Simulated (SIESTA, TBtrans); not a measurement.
## Green-function transport: 1,9-nonanedithiolate between adatoms on two Pt(111) faces, 3 x 3 cell

Aim: how much does the transmission of 1,9-nonanedithiolate between adatoms on two Pt(111) faces, 3 x 3 cell hang on the level of theory, and what does each level cost? The current runs along the third cell vector; the first and last atoms are layers of the leads.

Program: SIESTA 5.4.2 and TBtrans 5.4.2. Level of theory: PBE, numerical atomic orbitals (DZP), PseudoDojo norm-conserving files converted to PSML; other levels are named step by step, in the first sound run; inputs show where later runs differ. Results are calculated unless marked as measured.

## 1. The structure

The cell holds 103 atoms: 74 Pt, 2 S, 18 H and 9 C. Cell: a = 8.422 Å, b = 8.422 Å, c = 34.310 Å, α = 90.0°, β = 90.0°, γ = 60.0°. Regions: left electrode layer, 27 atoms (27 Pt); scattering region, 49 atoms (20 Pt, 2 S, 18 H and 9 C); right electrode layer, 27 atoms (27 Pt). The structure's axis is c.

## 2. Bulk run of the lead

The half-infinite leads enter through self-energies, which come from the Hamiltonian of one bulk principal layer. This run also gives the lead's Fermi level, to which the junction is matched.

Input file ELEC.fdf:

```
SystemLabel ELEC
NumberOfAtoms 27
NumberOfSpecies 4
%block ChemicalSpeciesLabel
  1 78 Pt
  2 16 S
  3 1 H
  4 6 C
%endblock ChemicalSpeciesLabel
LatticeConstant 1.0 Ang
%block LatticeVectors
  8.421642 0.000000 0.000000
  4.210821 7.293356 0.000000
  0.000000 0.000000 6.876242
%endblock LatticeVectors
AtomicCoordinatesFormat Ang
%block AtomicCoordinatesAndAtomicSpecies
  0.000000 0.000000 1.146040 1
  1.403607 2.431119 1.146040 1
  2.807214 4.862237 1.146040 1
  2.807214 0.000000 1.146040 1
  4.210821 2.431119 1.146040 1
  5.614428 4.862237 1.146040 1
  5.614428 0.000000 1.146040 1
  7.018035 2.431119 1.146040 1
  8.421642 4.862237 1.146040 1
  1.403607 0.810373 3.438121 1
  2.807214 3.241491 3.438121 1
  4.210821 5.672610 3.438121 1
  4.210821 0.810373 3.438121 1
  5.614428 3.241491 3.438121 1
  7.018035 5.672610 3.438121 1
  7.018035 0.810373 3.438121 1
  8.421642 3.241491 3.438121 1
  9.825249 5.672610 3.438121 1
  2.807214 1.620746 5.730201 1
  4.210821 4.051864 5.730201 1
  5.614428 6.482983 5.730201 1
  5.614428 1.620746 5.730201 1
  7.018035 4.051864 5.730201 1
  8.421642 6.482983 5.730201 1
  8.421642 1.620746 5.730201 1
  9.825249 4.051864 5.730201 1
  11.228856 6.482983 5.730201 1
%endblock AtomicCoordinatesAndAtomicSpecies
XC.Functional GGA
XC.Authors PBE
PAO.BasisSize DZP
PAO.EnergyShift 0.01 Ry
PAO.SplitNorm 0.15
Mesh.Cutoff 300 Ry
ElectronicTemperature 300 K
Spin non-polarized
MaxSCFIterations 200
SCF.MustConverge true
SCF.DM.Tolerance 0.0001
SCF.H.Tolerance 0.001 eV
SCF.Mixer.Method Pulay
SCF.Mixer.Weight 0.05
SCF.Mixer.History 10
WriteMullikenPop 1
%block kgrid.MonkhorstPack
  4 0 0 0.0
  0 4 0 0.0
  0 0 14 0.0
%endblock kgrid.MonkhorstPack
Diag.ParallelOverK true
TS.HS.Save true
TS.DE.Save true
```

Started as:

```
$ OMP_NUM_THREADS=1 mpirun -n 4 siesta ELEC.fdf > dzp.lead.out
```

The program printed:

```text
[set-up: chosen lines alone; mixer, timer, moment and ruler lines and repeats of a warning are left out throughout]
                           *  WELCOME TO SIESTA  *
reinit: Reading from file ELEC.fdf
reinit: System Label: ELEC
Semicore shell(s) with  8 electrons included in the valence for Pt
%block PAO.Basis                 # Define Basis set
# WARNING: This information might be incomplete!
Pt                    5                    # Species label, number of l-shells
 n=5   0   1                         # n, l, Nzeta
   2.496
   1.000
 n=6   0   2                         # n, l, Nzeta
   6.393      4.658
   1.000      1.000
 n=5   1   1                         # n, l, Nzeta
   2.949
   1.000
 n=6   1   1                         # n, l, Nzeta
   6.393
   1.000
 n=5   2   2                         # n, l, Nzeta
   4.859      3.270
   1.000      1.000
S                     2                    # Species label, number of l-shells
 n=3   0   2                         # n, l, Nzeta
   4.449      3.085
   1.000      1.000
 n=3   1   2 P   1                   # n, l, Nzeta, Polarization, NzetaPol
   5.501      3.851
   1.000      1.000
H                     1                    # Species label, number of l-shells
 n=1   0   2 P   1                   # n, l, Nzeta, Polarization, NzetaPol
   5.233      3.529
   1.000      1.000
C                     2                    # Species label, number of l-shells
 n=2   0   2                         # n, l, Nzeta
   4.484      3.048
   1.000      1.000
 n=2   1   2 P   1                   # n, l, Nzeta, Polarization, NzetaPol
   5.436      3.692
   1.000      1.000
%endblock PAO.Basis
siesta: System type = bulk
initatomlists: Number of atoms, orbitals, and projectors:     27   513   864
redata: Spin configuration                          = none
redata: Mesh Cutoff                                 =   300.0000 Ry
redata: Max. number of SCF Iter                     =      200
Total number of electrons:   486.000000
siesta: k-grid: Number of k-points = 124
Attempting to read DM from file... Failed...
InitMesh: MESH = 80 x 80 x 72 = 460800
InitMesh: Mesh cutoff (required, used) =   300.000   303.015 Ry
[...]
iscf     Eharris(eV)        E_KS(eV)     FreeEng(eV)     dDmax    Ef(eV) dHmax(eV)
   scf:    1   -95753.290365   -95857.351664   -95857.455652  1.026063  0.475483  9.476806
   scf:    2   -95880.637842   -95869.166057   -95869.271531  0.077716  0.221653  8.496617
   scf:    3   -95938.703572   -95917.124753   -95917.252574  0.588331 -2.032562  0.092251
   scf:    4   -95917.148634   -95917.146666   -95917.274550  0.012702 -1.979829  0.131733
   scf:    5   -95917.154271   -95917.150790   -95917.279601  0.008617 -2.036327  0.030680
   scf:    6   -95917.150903   -95917.150858   -95917.279783  0.001347 -2.045029  0.013413
   scf:    7   -95917.150854   -95917.150856   -95917.279800  0.000235 -2.046617  0.009054
   scf:    8   -95917.150862   -95917.150859   -95917.279804  0.000056 -2.046877  0.008787
   scf:    9   -95917.150798   -95917.150832   -95917.279823  0.000596 -2.051331  0.001324
   scf:   10   -95917.150828   -95917.150830   -95917.279822  0.000062 -2.051872  0.000628
SCF Convergence by DM+H criterion
max |DM_out - DM_in|         :     0.0000622910
max |H_out - H_in|      (eV) :     0.0006283839
SCF cycle converged after 10 iterations
[...]
siesta: E_KS(eV) =           -95917.1508
[...]
Max    0.012779    constrained
[...]
siesta: Final energy (eV):
siesta:  Band Struct. =  -15766.396067
siesta:       Kinetic =   27343.447170
siesta:       Hartree =   14362.940932
siesta:         Edftu =       0.000000
siesta:       Eso     =       0.000000
siesta:    Ext. field =       0.000000
siesta:         Exch. =  -16389.213522
siesta:         Corr. =   -1059.550939
siesta:     Bulk bias =       0.000000
siesta:   Exch.-corr. =  -17448.764461
siesta:  Ion-electron =  -59327.868801
siesta:       Ion-ion =  -60846.905670
siesta:       Ekinion =       0.000000
siesta: D3 dispersion =       0.000000
siesta:         Total =  -95917.150830
siesta:         Fermi =      -2.051872
[...]
WARNING: BASIS_ENTHALPY and BASIS_HARRIS_ENTHALPY files are deprecated. They will be removed in future releases.
[...]
Mulliken Atomic Populations:
Atom #   charge [q] valence [e]  Species
     1     0.000399   17.999601  Pt
     2    -0.000137   18.000137  Pt
     3    -0.000137   18.000137  Pt
     4    -0.000137   18.000137  Pt
     5     0.000231   17.999769  Pt
     6    -0.000137   18.000137  Pt
     7    -0.000137   18.000137  Pt
     8    -0.000137   18.000137  Pt
     9     0.000232   17.999768  Pt
    10     0.000032   17.999968  Pt
    11    -0.000040   18.000040  Pt
    12     0.000033   17.999967  Pt
    13    -0.000039   18.000039  Pt
    14    -0.000040   18.000040  Pt
    15     0.000000   18.000000  Pt
    16     0.000032   17.999968  Pt
    17     0.000000   18.000000  Pt
    18     0.000000   18.000000  Pt
    19     0.000000   18.000000  Pt
    20     0.000000   18.000000  Pt
    21     0.000032   17.999968  Pt
    22     0.000000   18.000000  Pt
    23    -0.000040   18.000040  Pt
    24    -0.000040   18.000040  Pt
    25     0.000032   17.999968  Pt
    26    -0.000040   18.000040  Pt
    27     0.000032   17.999968  Pt
--------------------
 Total    -0.000000
[...]
Job completed
Job completed
```

It took 3 min on 4 MPI ranks of Arm Neoverse V1, shared host; peak memory 1.1 GiB.

Numbers from this step:

* free energy: -95917.2798 eV
* Fermi energy: -2.052 eV
* orbitals: 513
* largest coupling past the next principal layer: 0 eV

SIESTA lists orbital radii in bohr. The longest on the lead's atoms, 6.39 bohr, is 3.38 Å, so two such orbitals overlap up to 6.77 Å; the nearest atoms of layers two apart are 9.31 Å apart. The projectors of the pseudopotentials let the Hamiltonian reach a little farther than the overlap.

A principal layer may touch only the next one. The stored Hamiltonian has no element past the next layer.

## 3. The junction at zero bias, case PBE, DZP

This step: PBE, numerical atomic orbitals (DZP), PseudoDojo norm-conserving files converted to PSML; periodic run of the junction (SIESTA 5.4.2).

The junction runs as a periodic cell, and its Hamiltonian is saved for the transmission.

Input file DEV.fdf:

```
SystemLabel DEV
NumberOfAtoms 103
NumberOfSpecies 4
%block ChemicalSpeciesLabel
  1 78 Pt
  2 16 S
  3 1 H
  4 6 C
%endblock ChemicalSpeciesLabel
LatticeConstant 1.0 Ang
%block LatticeVectors
  8.421642 0.000000 0.000000
  4.210821 7.293356 0.000000
  0.000000 0.000000 34.309944
%endblock LatticeVectors
AtomicCoordinatesFormat Ang
%block AtomicCoordinatesAndAtomicSpecies
  0.000000 0.000000 1.146040 1
  1.403607 2.431119 1.146040 1
  2.807214 4.862237 1.146040 1
  2.807214 0.000000 1.146040 1
  4.210821 2.431119 1.146040 1
  5.614428 4.862237 1.146040 1
  5.614428 0.000000 1.146040 1
  7.018035 2.431119 1.146040 1
  8.421642 4.862237 1.146040 1
  1.403607 0.810373 3.438121 1
  2.807214 3.241491 3.438121 1
  4.210821 5.672610 3.438121 1
  4.210821 0.810373 3.438121 1
  5.614428 3.241491 3.438121 1
  7.018035 5.672610 3.438121 1
  7.018035 0.810373 3.438121 1
  8.421642 3.241491 3.438121 1
  9.825249 5.672610 3.438121 1
  2.807214 1.620746 5.730201 1
  4.210821 4.051864 5.730201 1
  5.614428 6.482983 5.730201 1
  5.614428 1.620746 5.730201 1
  7.018035 4.051864 5.730201 1
  8.421642 6.482983 5.730201 1
  8.421642 1.620746 5.730201 1
  9.825249 4.051864 5.730201 1
  11.228856 6.482983 5.730201 1
  4.210821 2.431119 7.793074 1
  5.325382 4.374430 8.502703 2
  7.396948 5.211881 9.368673 3
[... 67 atom lines left out ...]
  5.614428 1.620746 33.163904 1
  7.018035 4.051864 33.163904 1
  8.421642 6.482983 33.163904 1
  8.421642 1.620746 33.163904 1
  9.825249 4.051864 33.163904 1
  11.228856 6.482983 33.163904 1
%endblock AtomicCoordinatesAndAtomicSpecies
XC.Functional GGA
XC.Authors PBE
PAO.BasisSize DZP
PAO.EnergyShift 0.01 Ry
PAO.SplitNorm 0.15
Mesh.Cutoff 300 Ry
ElectronicTemperature 300 K
Spin non-polarized
MaxSCFIterations 200
SCF.MustConverge true
SCF.DM.Tolerance 0.0001
SCF.H.Tolerance 0.001 eV
SCF.Mixer.Method Pulay
SCF.Mixer.Weight 0.05
SCF.Mixer.History 10
WriteMullikenPop 1
%block kgrid.MonkhorstPack
  4 0 0 0.0
  0 4 0 0.0
  0 0 2 0.0
%endblock kgrid.MonkhorstPack
%block TS.Elecs
  Left
  Right
%endblock TS.Elecs
%block TS.Elec.Left
  HS ELEC.TSHS
  chemical-potential Left
  semi-inf-direction -A3
  electrode-position 1
  bulk false
  Eta 0.0001 eV
  Out-of-core true
  tbt.Out-of-core false
%endblock TS.Elec.Left
%block TS.Elec.Right
  HS ELEC.TSHS
  chemical-potential Right
  semi-inf-direction +A3
  electrode-position end -1
  bulk false
  Eta 0.0001 eV
  Out-of-core true
  tbt.Out-of-core false
%endblock TS.Elec.Right
%block TS.ChemPots
  Left
  Right
%endblock TS.ChemPots
%block TS.ChemPot.Left
  mu V/2
  contour.eq
    begin
      C-Left
      T-Left
    end
%endblock TS.ChemPot.Left
%block TS.Contour.C-Left
  part circle
  from -120.0 eV + V/2 to -10 kT + V/2
  points 40
  method g-legendre
%endblock TS.Contour.C-Left
%block TS.Contour.T-Left
  part tail
  from prev to inf
  points 10
  method g-fermi
%endblock TS.Contour.T-Left
%block TS.ChemPot.Right
  mu -V/2
  contour.eq
    begin
      C-Right
      T-Right
    end
%endblock TS.ChemPot.Right
%block TS.Contour.C-Right
  part circle
  from -120.0 eV - V/2 to -10 kT - V/2
  points 40
  method g-legendre
%endblock TS.Contour.C-Right
%block TS.Contour.T-Right
  part tail
  from prev to inf
  points 10
  method g-fermi
%endblock TS.Contour.T-Right
TS.Elecs.Neglect.Principal true
TS.Contours.Eq.Pole 2.5 eV
%block TS.Contours.nEq
  neq
%endblock TS.Contours.nEq
%block TS.Contour.nEq.neq
  part line
  from -|V|/2 - 5 kT to |V|/2 + 5 kT
  delta 0.02 eV
  method mid-rule
%endblock TS.Contour.nEq.neq
SaveElectrostaticPotential true
DM.UseSaveDM true
SolutionMethod diagon
TS.HS.Save true
```

Started as:

```
$ OMP_NUM_THREADS=1 mpirun -n 4 siesta DEV.fdf > dzp.scf0.out
```

The program printed:

```text
[set-up: chosen lines alone; mixer, timer, moment and ruler lines and repeats of a warning are left out throughout]
                           *  WELCOME TO SIESTA  *
reinit: Reading from file DEV.fdf
reinit: System Label: DEV
Semicore shell(s) with  8 electrons included in the valence for Pt
# WARNING: This information might be incomplete!
siesta: System type = bulk
initatomlists: Number of atoms, orbitals, and projectors:    103  1639  2566
redata: Spin configuration                          = none
redata: Mesh Cutoff                                 =   300.0000 Ry
redata: Max. number of SCF Iter                     =      200
Total number of electrons:  1398.000000
siesta: k-grid: Number of k-points = 23
Attempting to read DM from file... Failed...
InitMesh: MESH = 80 x 80 x 360 = 2304000
InitMesh: Mesh cutoff (required, used) =   300.000   304.276 Ry
[...]
iscf     Eharris(eV)        E_KS(eV)     FreeEng(eV)     dDmax    Ef(eV) dHmax(eV)
   scf:    1  -260814.785873  -263740.449003  -263740.717206  1.721393  0.271843125.476025
   scf:    2  -217324.783053  -251488.118148  -251488.227160  2.045470 -1.790264369.461034
   scf:    3  -254909.917670  -263919.867184  -263920.134992  1.865114 -1.122568126.547061
   scf:    4  -256925.528434  -262554.672116  -262554.888138  0.452233 -1.280044172.172612
   scf:    5  -264198.336743  -264917.846349  -264918.087200  0.453041 -1.757963 35.040786
   scf:    6  -265220.492014  -265133.365846  -265133.669315  0.173003 -2.109739 11.029548
   scf:    7  -265003.299411  -265129.949271  -265130.269941  0.601158 -2.821590 27.514995
   scf:    8  -265143.231515  -265140.347151  -265140.667097  0.206878 -3.084799 23.657125
   scf:    9  -265221.224635  -265188.084927  -265188.421374  0.302572 -3.015297 14.384927
   scf:   10  -265223.675981  -265215.700127  -265216.041557  0.168139 -3.399512  9.055226
   scf:   11  -265210.860625  -265223.296021  -265223.634684  0.535552 -3.335167  4.666086
   scf:   12  -265224.729732  -265227.121439  -265227.468940  0.070286 -3.350535  2.872201
   scf:   13  -265227.184329  -265227.908478  -265228.252605  0.019094 -3.368579  1.863284
   scf:   14  -265228.115341  -265228.299028  -265228.646616  0.012418 -3.349080  1.368216
   scf:   15  -265228.540076  -265228.486014  -265228.834448  0.008023 -3.338169  0.555580
   scf:   16  -265228.544708  -265228.551154  -265228.900816  0.010291 -3.303448  0.469050
   scf:   17  -265228.560182  -265228.570751  -265228.921007  0.002543 -3.291417  0.295438
   scf:   18  -265228.575900  -265228.575642  -265228.926071  0.002787 -3.290789  0.150229
   scf:   19  -265228.577922  -265228.577808  -265228.928360  0.000909 -3.285155  0.135213
   scf:   20  -265228.583642  -265228.581198  -265228.932171  0.002025 -3.281441  0.084780
   scf:   21  -265228.585562  -265228.583753  -265228.935327  0.002735 -3.273874  0.070014
   scf:   22  -265228.584547  -265228.584231  -265228.936111  0.001134 -3.269052  0.058234
   scf:   23  -265228.584410  -265228.584360  -265228.936383  0.001083 -3.266392  0.031256
   scf:   24  -265228.584406  -265228.584400  -265228.936484  0.000570 -3.265068  0.010350
   scf:   25  -265228.584431  -265228.584418  -265228.936530  0.000166 -3.264977  0.010533
   scf:   26  -265228.584464  -265228.584452  -265228.936586  0.000257 -3.265021  0.008092
   scf:   27  -265228.584434  -265228.584444  -265228.936599  0.000086 -3.264946  0.005475
   scf:   28  -265228.584445  -265228.584446  -265228.936610  0.000094 -3.264875  0.004130
   scf:   29  -265228.584443  -265228.584445  -265228.936620  0.000095 -3.264668  0.001996
   scf:   30  -265228.584441  -265228.584444  -265228.936625  0.000093 -3.264557  0.001319
   scf:   31  -265228.584445  -265228.584444  -265228.936626  0.000023 -3.264611  0.001335
   scf:   32  -265228.584437  -265228.584441  -265228.936627  0.000048 -3.264554  0.000907
SCF Convergence by DM+H criterion
max |DM_out - DM_in|         :     0.0000479614
max |H_out - H_in|      (eV) :     0.0009071229
SCF cycle converged after 32 iterations
[...]
siesta: E_KS(eV) =          -265228.5844
[...]
Max    1.534779    constrained
[...]
[... cut ...]
[...]
siesta: Final energy (eV):
siesta:  Band Struct. =  -45331.896041
siesta:       Kinetic =   76439.829846
siesta:       Hartree = 1352775.797994
siesta:         Edftu =       0.000000
siesta:       Eso     =       0.000000
siesta:    Ext. field =       0.000000
siesta:         Exch. =  -45708.549933
siesta:         Corr. =   -2968.087288
siesta:     Bulk bias =       0.000000
siesta:   Exch.-corr. =  -48676.637221
siesta:  Ion-electron =-2792104.297131
siesta:       Ion-ion = 1146336.722070
siesta:       Ekinion =       0.000000
siesta: D3 dispersion =       0.000000
siesta:         Total = -265228.584441
siesta:         Fermi =      -3.264554
[...]
WARNING: BASIS_ENTHALPY and BASIS_HARRIS_ENTHALPY files are deprecated. They will be removed in future releases.
[...]
dhscf: Vacuum level (max, mean) =    1.798198    0.973114 eV
[...]
Job completed
Job completed
```

Run time: 67 min. Hardware: 4 MPI ranks; peak memory 2 GiB.

Numbers from this step:

```
free energy  : -265228.9366 eV
Fermi energy : -3.265 eV
orbitals     : 1639
```

This run is periodic; the leads' self-energies come in only at the next step. The largest force on an atom between the electrode layers is 1.6 eV/Å, so this geometry lies well off its minimum at this level.

(Continued in part 2 of 2.)

[Logs are printed without paths, hosts, clocks, repeated set-up lines and the standing remarks that a program may print on its own settings, such as how far it seeks lower states.]

[Hosts, paths, dates, database ids (printed as entryN), source tags and the programs' standing remarks are cut or masked in the printed files.]

[The hand estimate by Mott's formula is printed only where it lies within 25 % of the full integral.]
